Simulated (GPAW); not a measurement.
## CaS (honeycomb monolayer): G0W0 on several meshes in GPAW

Aim: the GW shift of CaS (honeycomb monolayer) against the k mesh.

Main program and level: GPAW 26.7.0; LDA and many-body steps on it, plane waves.

Report form: the programs' logs are mostly left out.

## (1) The structure

The cell holds 2 atoms: 1 Ca and 1 S. Cell: a = 4.487 Å, b = 4.487 Å, c = 11.400 Å, α = 90.0°, β = 90.0°, γ = 120.0°. Vacuum lies along c.

As a file:

```xyz
2
Lattice="4.4866 0.0000 0.0000 -2.2433 3.8855 0.0000 0.0000 0.0000 11.4000" Properties=species:S:1:pos:R:3
Ca    0.0000    2.5903    5.6953
S     2.2433    1.2952    5.7048
```

The structure was relaxed with LDA. The runs that relaxed it are not among those shown.

## (2) Empty states on the mesh, 6×6×1 mesh, 332 bands

This step: GPAW 26.7.0; DFT, LDA, plane waves, PAW.

The sums over transitions need many empty states on a uniform mesh; this step solves for them.

run.py

```python
import json
import numpy as np
from gpaw.mpi import world
from gpaw import GPAW

calc = GPAW('gs.gpw').fixed_density(kpts={'size': (6, 6, 1), 'gamma': True},
    parallel={'domain': 1, 'band': 1},
    txt='nscf.txt')
calc.diagonalize_full_hamiltonian(nbands=332)
calc.write('full.gpw', mode='all')
res = {}
kpts = calc.get_ibz_k_points()
res['kpts'] = kpts
res['eigenvalues'] = [calc.get_eigenvalues(kpt=k) for k in range(len(kpts))]
res['n_electrons'] = calc.get_number_of_electrons()

if world.rank == 0:
    with open('result.json', 'w') as f:
        json.dump(res, f, default=lambda x: x.tolist())
```

Run with:

```
mpirun -n 4 gpaw python run.py
```

Elapsed: 2.5 min, on 4 MPI ranks of Arm Neoverse V1, shared host; peak memory 6.4 GiB.

This step gave:

- gap: 3.263 eV
- k of the valence top: 0.3333, 0.3333, 0
- k of the conduction bottom: 0, 0, 0
- least direct gap: 3.389 eV
- k points computed: 7
- lowest point of the top converged band, above the valence top: 80.6297 eV

On this mesh the gap is 3.263 eV.

## (3) 6×6×1

G0W0 replaces the xc potential by the self-energy, built once from these orbitals. Only a window of levels is corrected, while the sums run over the empty bands that the input names.

This step: G0W0 on LDA, plane waves, PAW.

run.py

```python
import json
import numpy as np
from gpaw.mpi import world
from gpaw.response.g0w0 import G0W0

gw = G0W0('full.gpw',
    filename='gw',
    kpts=[0, 4],
    bands=(6, 10),
    ecut=48,
    nbands=150,
    truncation='2D',
    integrate_gamma='sphere',
    q0_correction=True,
    frequencies={'type': 'nonlinear', 'domega0': 0.15, 'omega2': 15.0},
    eta=0.1,
    nblocksmax=True)
gw.calculate()
res = {mode: {k: v for k, v in r.items() if k != 'sigma_eskwn'}
       for mode, r in gw.all_results.items()}

if world.rank == 0:
    with open('result.json', 'w') as f:
        json.dump(res, f, default=lambda x: x.tolist())
```

Run with:

```
mpirun -n 4 gpaw python run.py
```

The job ended after 64 s (4 MPI ranks; peak memory 1.5 GiB; 4.2 min of CPU time).

Numbers from this step:

```yaml
g0w0_gap_on_the_points_computed: 5.807 eV
least_direct_g0w0_gap_on_the_computed_points: 6.051 eV
z_at_the_valence_top: 0.7753
z_at_the_conduction_bottom: 0.8518
starting_gap_on_the_mesh: 3.263 eV
k_of_the_valence_top: 0.3333, 0.3333, 0
k_of_the_conduction_bottom: 0, 0, 0
```

The gap on the mesh goes from 3.26 eV to 5.81 eV, a correction of +2.54 eV.

## (4) Empty states on the mesh, 3×3×1 mesh, 160 bands

This step: DFT, LDA, plane waves, PAW.

run.py

```python
import json
import numpy as np
from gpaw.mpi import world
from gpaw import GPAW

calc = GPAW('gs.gpw').fixed_density(kpts={'size': (3, 3, 1), 'gamma': True},
    nbands=186,
    convergence={'bands': 160},
    txt='nscf.txt')
calc.write('full.gpw', mode='all')
res = {}
kpts = calc.get_ibz_k_points()
res['kpts'] = kpts
res['eigenvalues'] = [calc.get_eigenvalues(kpt=k) for k in range(len(kpts))]
res['n_electrons'] = calc.get_number_of_electrons()

if world.rank == 0:
    with open('result.json', 'w') as f:
        json.dump(res, f, default=lambda x: x.tolist())
```

Run with:

```
mpirun -n 4 gpaw python run.py
```

It took 23 s on 4 MPI ranks; peak memory 0.73 GiB; 93 s of CPU time.

Numbers from this step:

* gap: 3.263 eV
* k of the valence top: 0.3333, 0.3333, 0
* k of the conduction bottom: 0, 0, 0
* least direct gap: 3.389 eV
* k points computed: 3
* lowest point of the top converged band, above the valence top: 48.19 eV

On this mesh the gap is 3.263 eV.

## (5) 3×3×1

This step: G0W0 on LDA, plane waves, PAW.

run.py

```python
import json
import numpy as np
from gpaw.mpi import world
from gpaw.response.g0w0 import G0W0

gw = G0W0('full.gpw',
    filename='gw',
    kpts=[0, 2],
    bands=(6, 10),
    ecut=48,
    nbands=150,
    truncation='2D',
    integrate_gamma='sphere',
    q0_correction=True,
    frequencies={'type': 'nonlinear', 'domega0': 0.15, 'omega2': 15.0},
    eta=0.1,
    nblocksmax=True)
gw.calculate()
res = {mode: {k: v for k, v in r.items() if k != 'sigma_eskwn'}
       for mode, r in gw.all_results.items()}

if world.rank == 0:
    with open('result.json', 'w') as f:
        json.dump(res, f, default=lambda x: x.tolist())
```

Run with:

```
mpirun -n 4 gpaw python run.py
```

Wall time 16 s (4 MPI ranks); peak memory 1.4 GiB.

This step gave:

```yaml
g0w0_gap_on_the_points_computed: 5.851 eV
least_direct_g0w0_gap_on_the_computed_points: 6.105 eV
z_at_the_valence_top: 0.7789
z_at_the_conduction_bottom: 0.8500
starting_gap_on_the_mesh: 3.263 eV
k_of_the_valence_top: 0.3333, 0.3333, 0
k_of_the_conduction_bottom: 0, 0, 0
```

Against G0W0 in GPAW (6×6×1 mesh, 150 bands, screening to 48 eV, full frequency, Hilbert transform), the gap moves by +0.044 eV.

## (6) Side by side

Times are wall times on 4 MPI ranks of Arm Neoverse V1, shared host, good to a factor of about two.

| run | mesh | bands | screening cutoff (eV) | DFT gap (eV) | gap on the mesh (eV) | direct (eV) | time |
| --- | --- | --- | --- | --- | --- | --- | --- |
| 6×6×1 | 6×6×1 | 150 | 48 | 3.263 | 5.807 | 6.051 | 64 s |
| 3×3×1 | 3×3×1 | 150 | 48 | 3.263 | 5.851 | 6.105 | 16 s |

## (7) Results

| Quantity | Value |
| --- | --- |
| 6×6×1 | 5.807 eV |
| 3×3×1 | 5.851 eV |
| known limits | not at the basis limit |

3×3×1: +0.044 eV against 6×6×1. Bands and cutoff are finite, so the gap is not at the basis limit. The miss can reach some tenths of an eV and take either sign; the mesh is an error of its own. These stock PAW sets were not made for GW. In the G0W0 runs levels were corrected at 2 k points alone, so a gap called «on the mesh» is the least over those, and an edge elsewhere would be missed.

[Paths, hosts, dates, memory and timing lines, banners, echoed tables and standing remarks are left out of the program output.]

[Logs are printed without paths, hosts, clocks, repeated set-up lines and the standing remarks that a program may print on its own settings, such as how far it seeks lower states.]

[Runs of the session that timed out or met a known fault of the program may be left out.]

[Hosts, paths, dates, database ids (printed as entryN), source tags and the programs' standing remarks are cut or masked in the printed files.]
